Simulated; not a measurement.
# Al22Cr5 (Cr on 19 % of the Al sites, one arrangement): core-level shifts, part 3 of 3

What do XPS lines of Al22Cr5 (Cr on 19 % of the Al sites, one arrangement) look like, site by site?

DFT, r2SCAN, plane-wave PAW, default files, scalar-relativistic.

So far. Step 3 (Valence states): The largest force component on a free atom is 0.002 eV/Å, so the atoms are at rest for these settings too. At the Fermi level the DOS is 11.85 states/eV a cell, and on the broadened curves Al 3p holds 42 % of the total there. The relaxed cell has a, b, c = 11.706, 11.851, 11.885 Å (conventional setting).

In doubt: the core-hole state may not be the lowest, which bears on core levels.

**4. Core levels by total-energy differences**

XPS shifts tell sites apart. Each chosen atom gets a core hole in a self-consistent pass of its own.

input.yaml

```yaml
crystal:
  lattice:
    - [0.0, 5.852980599, 5.9426403995]
    - [5.9252716276, 0.0, 5.9426403995]
    - [5.9252716276, 5.852980599, 0.0]
  atoms:
    - { symbol: Al_h, position: [-0.0059969906, 0.0028909556, 0.001312688] }
    - { symbol: Al, position: [-0.0038217258, 0.0001875949, 0.3331457384] }
    - { symbol: Al, position: [0.0023530969, 0.0003198486, 0.6643135698] }
    - { symbol: Al, position: [-0.0075976418, 0.3541579051, -0.0208245718] }
    - { symbol: Al, position: [0.0053772558, 0.3344005122, 0.3269606854] }
    - { symbol: Cr, position: [0.0013428625, 0.3214758943, 0.6653238041], spin: 3.0 }
    - { symbol: Al, position: [-0.00567878, 0.6643445045, -0.0056870617] }
    - { symbol: Al, position: [-0.0023221622, 0.6609878866, 0.3470213372] }
    - { symbol: Cr_h, position: [0.0101025272, 0.6767691939, 0.6565641394], spin: 3.0 }
    - { symbol: Al, position: [0.33340512, 0.006372648, -0.0010671789] }
    - { symbol: Al, position: [0.3395845515, 0.0062512182, 0.3270821152] }
    - { symbol: Al, position: [0.3397059813, 7.17867e-05, 0.6612894109] }
    - { symbol: Cr, position: [0.3305999651, 0.3362385156, -0.0029051823], spin: 3.0 }
    - { symbol: Al, position: [0.3324527112, 0.3277012651, 0.3342139555] }
    - { symbol: Al, position: [0.3196453295, 0.339020395, 0.6689888288] }
    - { symbol: Al, position: [0.3362242889, 0.660669676, 0.001793347] }
    - { symbol: Al, position: [0.3336531819, 0.6690197636, 0.3330134848] }
    - { symbol: Al, position: [0.3335209282, 0.6628449408, 0.6704883925] }
    - { symbol: Al, position: [0.6610345984, -0.0008806221, 0.0056320682] }
    - { symbol: Cr_h, position: [0.669571849, -0.0027333682, 0.3360667015], spin: 3.0 }
    - { symbol: Al, position: [0.6723537283, -0.0136880039, 0.6723454467] }
    - { symbol: Al, position: [0.6642277147, 0.3308943813, 0.002438952] }
    - { symbol: Al, position: [0.6648733197, 0.3320206453, 0.3304423777] }
    - { symbol: Al_h, position: [0.6653539786, 0.3315399863, 0.6726636573] }
    - { symbol: Cr_h, position: [0.6548092276, 0.6680095292, 0.0118574391], spin: 3.0 }
    - { symbol: Al, position: [0.6677338455, 0.6720439225, 0.3332615466] }
    - { symbol: Al_h, position: [0.6874912385, 0.6590690248, 0.6742643085] }
magnetization:
  spin_polarized: true
kpoints:
  mp_grid: { grid: [4, 4, 4] }
scf:
  occupations: { method: fermi_dirac, width: 0.08 }
  n_extra_bands: 27
hamiltonian:
  xc: r2scan
  pseudopotentials: { kind: paw }
output:
  forces: true
  core_levels: { shells: { Al_h: "2p", Cr_h: "2p" }, counted_from: fermi_level }
```

Started as:

```console
$ dft run input.yaml --threads 4 --pin off --max-ram 14336MiB --backend cpu --events-out ev --progress --plain --runs-dir out
```

Numbers of over 12 decimals in the logs are rounded to 6 here.

What it wrote:

```text
[...]
Crystal: 27 atoms, lattice volume = 412.187 Å³
Basis set: ecut = 500 eV, 10477 PW (Γ), exchange–correlation on 256×256×256 points (64 copies of the dense FFT grid, shifted against one another)
Bands: 95, of which v1, the nominal top of the filled ones, is band 68 counted from 1 (67 counted from 0)
Symmetry: 1 space group operations
[...]
k-points: 36 of 64 (time reversal used)
[...]
Starting moments: Σ|m| = 15 μB on 5 of 27 sites
[...]
SCF iter   1: F=—  HF=-28811.851248 eV  |F-HF|=—  |Δ(HF+E_count)|=         —  Δρ=1.25e-1 (↑1.25e-1 ↓2.67e-2)  dr2=1.11e2  dr2_τ=8.05e-1  dr2_m=1.13e1  M=9.743 μB ∫|m|=11.025 μB  β_m=0.30  ethr=3.10e-3  ⟨swp⟩=7.5  Hψ=31420  notcnv=0
[...]
SCF iter   7: F=—  HF=-28804.084754 eV  |F-HF|=—  |Δ(HF+E_count)|=   2.89e-2  Δρ=1.54e-3 (↑1.54e-3 ↓7.83e-4)  dr2=2.36e-2  dr2_τ=1.37e-4  dr2_m=1.82e-3  M=13.816 μB ∫|m|=17.627 μB  β_m=1.20  ethr=3.58e-5  ⟨swp⟩=2.2  Hψ=9269  notcnv=0  defer=448
[...]
spin-set hold released at iteration 7 (site moments contracting): the magnetisation degrees of freedom join the quasi-Newton model from the next iteration; the mixer history was flushed
SCF iter   8: F=—  HF=-28804.099810 eV  |F-HF|=—  |Δ(HF+E_count)|=   1.51e-2  Δρ=7.77e-4 (↑7.77e-4 ↓7.09e-4)  dr2=1.34e-2  dr2_τ=1.07e-4  dr2_m=2.60e-4  M=13.887 μB ∫|m|=17.736 μB  β_m=1.20  ethr=1.74e-5  ⟨swp⟩=2.2  Hψ=10273  notcnv=0  defer=448  κ⁻¹=1.0e0(r=1)
[...]
SCF iter  19: F=-28804.128902 eV  HF=-28804.128902 eV  |F-HF|=1.38e-8  |Δ(HF+E_count)|=   8.03e-8  Δρ=9.65e-7 (↑8.94e-7 ↓9.65e-7)  dr2=1.19e-8  dr2_τ=1.19e-10  dr2_m=5.85e-10  M=13.967 μB ∫|m|=17.926 μB  ethr=6.75e-11  ⟨swp⟩=1.4  Hψ=19614  notcnv=0
SCF 1 converged in 19 iterations: F = -28804.128902 eV  dr2 = 1.19e-8
[...]
── core hole 1/6: 2p of Al_h 0 ──
── 2p of Al_h 0: 74.371 eV over the cell without the hole, in 13 iterations ──
── core hole 2/6: 2p of Cr_h 8 ──
── 2p of Cr_h 8: 578.375 eV over the cell without the hole, in 19 iterations ──
── core hole 3/6: 2p of Cr_h 19 ──
── 2p of Cr_h 19: 578.662 eV over the cell without the hole, in 21 iterations ──
── core hole 4/6: 2p of Al_h 23 ──
── 2p of Al_h 23: 74.371 eV over the cell without the hole, in 13 iterations ──
── core hole 5/6: 2p of Cr_h 24 ──
── 2p of Cr_h 24: 578.646 eV over the cell without the hole, in 21 iterations ──
── core hole 6/6: 2p of Al_h 26 ──
── 2p of Al_h 26: 74.229 eV over the cell without the hole, in 13 iterations ──
SCF converged after 19 iterations
Magnetization: 13.9665 μB (74.9833 up, 61.0167 down)
Absolute magnetization: 17.9487 μB (∫|ρ↑−ρ↓|, with the PAW one-centre terms)
[...]
Per-site moments (μB) at R_I (Å): [(-0.053509, 1.126826), (-0.025229, 1.113077), (-0.051020, 1.111727), (-0.033421, 1.104219), (-0.039432, 1.126202), (2.742580, 1.111727), (-0.027438, 1.104219), (-0.027439, 1.104219), (2.735736, 1.112591), (-0.039432, 1.126202), (0.00430833, 1.112951), (-0.039432, 1.126202), (2.866796, 1.123941), (-0.023387, 1.112951), (-0.027438, 1.104219), (-0.053509, 1.126826), (-0.051020, 1.111727), (-0.025229, 1.113077), (-0.023387, 1.112951), (2.866796, 1.123941), (-0.027438, 1.104219), (-0.051740, 1.129939), (-0.053509, 1.126826), (-0.053509, 1.126826), (2.742580, 1.111727), (-0.039432, 1.126202), (-0.033421, 1.104219)]
Free energy (F): -28804.128902 eV
[...]
Internal energy: -28803.888937 eV  (E = F + TS)
E sigma→0 (E₀):  -28804.008919 eV
Entropy (-TS):   -0.239965 eV (-8.888 meV/atom)
Fermi energy:    9.707200 eV
[...]
--- Forces (eV/Å), atoms counted from 1 ---
  atom   1  Al_h    -0.00065871    -0.00075567     0.00066567
  atom   2  Al       0.00000412     0.00010047    -0.00065712
  atom   3  Al       0.00169277     0.00000727    -0.00035016
  atom   4  Al      -0.00000158     0.00020210     0.00002161
  atom   5  Al       0.00074949    -0.00077387     0.00020957
  atom   6  Cr      -0.00050110     0.00000196    -0.00143311
  atom   7  Al       0.00003598    -0.00068477     0.00023281
  atom   8  Al      -0.00002939     0.00067850     0.00023400
  atom   9  Cr_h    -0.00000092     0.00000077    -0.00040084
  atom  10  Al      -0.00074884    -0.00077276     0.00021610
  atom  11  Al       0.00000593    -0.00000760    -0.00125019
  atom  12  Al       0.00074967     0.00077022     0.00020790
  atom  13  Cr      -0.00000212    -0.00115569    -0.00019105
  atom  14  Al      -0.00002192     0.00000116     0.00114992
  atom  15  Al      -0.00002476    -0.00067629     0.00022946
  atom  16  Al       0.00066770     0.00074774     0.00066384
  atom  17  Al      -0.00169980     0.00000150    -0.00034472
  atom  18  Al      -0.00000460    -0.00010054    -0.00066768
  atom  19  Al       0.00001943     0.00000370     0.00114352
  atom  20  Cr_h    -0.00000058     0.00115667    -0.00019099
  atom  21  Al       0.00003028     0.00066749     0.00023327
  atom  22  Al      -0.00000402     0.00000231     0.00014898
  atom  23  Al       0.00066747    -0.00076160     0.00066901
  atom  24  Al_h    -0.00066547     0.00076185     0.00067007
  atom  25  Cr_h     0.00049653    -0.00000109    -0.00143361
  atom  26  Al      -0.00075208     0.00077760     0.00021176
  atom  27  Al_h    -0.00000130    -0.00019879     0.00001765
  max |Σ_I F_I| component: 7.38e-6 eV/Å
--- Band table (eV; the first three rows and the last of 72) ---
  k-point 0 ↑: bands = [... 64 lower, 8.2653, 8.5137, 8.6883, 8.6998, 8.8917, 9.1065, 9.1709, 9.2470, ... 23 higher]
  k-point 1 ↑: bands = [... 64 lower, 8.3207, 8.3777, 8.4352, 8.6045, 8.6423, 8.9526, 9.0819, 9.1039, ... 23 higher]
  k-point 2 ↑: bands = [... 64 lower, 8.3329, 8.3728, 8.4151, 8.4966, 8.5611, 8.6798, 8.7812, 8.9836, ... 23 higher]
  k-point 35 ↓: bands = [... 64 lower, 10.2731, 10.4138, 10.5749, 10.6914, 10.7580, 10.8705, 10.9416, 11.1196, ... 23 higher]
--- Core levels from the Fermi level (as output.core_levels.counted_from types it; a hole's nearest image at 8.3 Å) ---
  atom         alike  shell      binding/eV   shift/eV difference/eV images/eV   SCF
  Al_h 0           1     2p          74.371     +0.000        74.371         –    13
  Cr_h 8           1     2p         578.375     +0.000       578.375         –    19
  Cr_h 19          1     2p         578.662     +0.286       578.662         –    21
  Al_h 23          1     2p          74.371     -0.000        74.371         –    13
  Cr_h 24          1     2p         578.646     +0.271       578.646         –    21
  Al_h 26          1     2p          74.229     -0.142        74.229         –    13
  the dataset of Al_h with a 2p hole: scattering error 0.001 eV (0.004 eV in the local channel); free atom: scalar-relativistic, large and small components
  the two lines of Al_h's 2p: 2p1/2 +0.276 eV and 2p3/2 -0.138 eV off its levels, 1 : 2 in strength
  the dataset of Cr_h with a 2p hole: scattering error 0.001 eV; free atom: scalar-relativistic, large and small components
  the two lines of Cr_h's 2p: 2p1/2 +5.618 eV and 2p3/2 -2.809 eV off its levels, 1 : 2 in strength
  Al_h 0 2p: stability_check_not_made
  Cr_h 8 2p: stability_check_not_made
  Cr_h 19 2p: stability_check_not_made
  Al_h 23 2p: stability_check_not_made
  Cr_h 24 2p: stability_check_not_made
  Al_h 26 2p: stability_check_not_made
```

The job ended after 66 min (4 threads of Intel Xeon at 2.50GHz (Skylake/Cascade Lake), shared host; peak memory 4 GiB).

This step gave:

```
symmetry operations : 1
```

Each level is the free energy with the hole less that without it. The electron goes to the Fermi level, so the difference is a binding energy from E_F. The hole's nearest image is 8.3 Å away.

```tsv
atom	region	shell	level (eV)	shift (eV)	j lines (eV)	doubts
Al1	-	2p	74.37	+0.14	74.65 / 74.23	stability check not made
Cr9	-	2p	578.38	-0.27	583.99 / 575.57	stability check not made
Cr20	-	2p	578.66	+0.02	584.28 / 575.85	stability check not made
Al24	-	2p	74.37	+0.14	74.65 / 74.23	stability check not made
Cr25	-	2p	578.65	+0.00	584.26 / 575.84	stability check not made
Al27	-	2p	74.23	+0.00	74.51 / 74.09	stability check not made
```

Levels of p, d and f shells are means over their two j lines, weighted by degeneracy; the splitting comes from the atom's own solve. Shifts count from the last listed atom of each element.

The Al 2p lines of the listed atoms alone (other atoms of the cell aren't counted), as Gaussians 0.5 eV wide, no depth weighting. Table of intensity by Al 2p level; read off at these points:

```tsv
Al 2p level (eV)	intensity (%)
73.20	0.00525
73.40	0.190
73.60	2.94
73.80	20.4
74.00	64.8
74.20	99.1
74.24	100.0
74.40	87.2
74.60	61.0
74.80	32.3
75.00	9.06
75.20	1.14
75.40	0.0611
75.60	0.00137
```

The Cr 2p3/2 lines of the listed atoms alone (other atoms of the cell aren't counted), as Gaussians 0.8 eV wide, no depth weighting. The intensity by Cr 2p3/2 level; read off at these points:

```tsv
Cr 2p3/2 level (eV)	intensity (%)
574.20	0.0116
574.40	0.108
574.60	0.716
574.80	3.46
575.00	12.2
575.20	31.9
575.40	62.3
575.60	91.0
575.76	100.0
575.80	99.4
576.00	80.5
576.20	47.8
576.40	20.7
576.60	6.43
576.80	1.43
577.00	0.227
577.20	0.0256
```

The cell carries a net spin moment of 13.97 μB and an absolute one of 17.95 μB.

**5. Summary of results**

* spread of the Al level over the listed sites: 0.14 eV
* spread of the Cr level over the listed sites: 0.29 eV
* strongest listed peak within 13 eV of the zero, at 1486.7 eV: 1.6 eV binding, mostly Cr 3d
* strongest listed peak within 13 eV of the zero, at 21.2 eV: 1.8 eV binding, mostly Cr 3d
* Cr 3d centre of the filled part: -2.22 eV (5.2 states an atom)

In words: Over the listed sites the core levels spread as follows: Al 0.14 eV and Cr 0.29 eV. Among the sites run, the most bound Cr 2p level is that of Cr20, bonded to 12 Al; the least bound, 0.29 eV shallower, that of Cr9, bonded to 10 Al and 2 Cr. At 21.2 eV the valence spectrum has its highest listed peak within 10.8 eV at 1.8 eV (Cr 3d). At 1486.7 eV the valence spectrum has its highest listed peaks within 13 eV at 1.6 eV (Cr 3d), 6.2 eV (Al 3s), 7.7 eV (Al 3s) and 8.9 eV (Al 3s). The shell named is the one with most of the intensity, cross sections included, not always the one with most states there. In the main run, from 1486.7 eV towards hard X-rays the Al 3s share grows by 32 points, as its cross section falls more slowly with photon energy than those of the shells it gains on. The state is magnetic, reached from one typed start; no other magnetic start was tried. r²SCAN tends to overstate moments in itinerant metals. Shifts mix charge transfer, volume and screening, so their sign doesn't give the direction of charge flow by itself.

[Logs are printed without paths, hosts, clocks, repeated set-up lines and the standing remarks that a program may print on its own settings, such as how far it seeks lower states.]

[Hosts, paths, dates, database ids (printed as entryN), source tags and the programs' standing remarks are cut or masked in the printed files.]

[Maps of the electrostatic potential energy from the program leave out the sawtooth potential of an applied field or a dipole correction, so their vacuum need not be flat; work functions include it.]
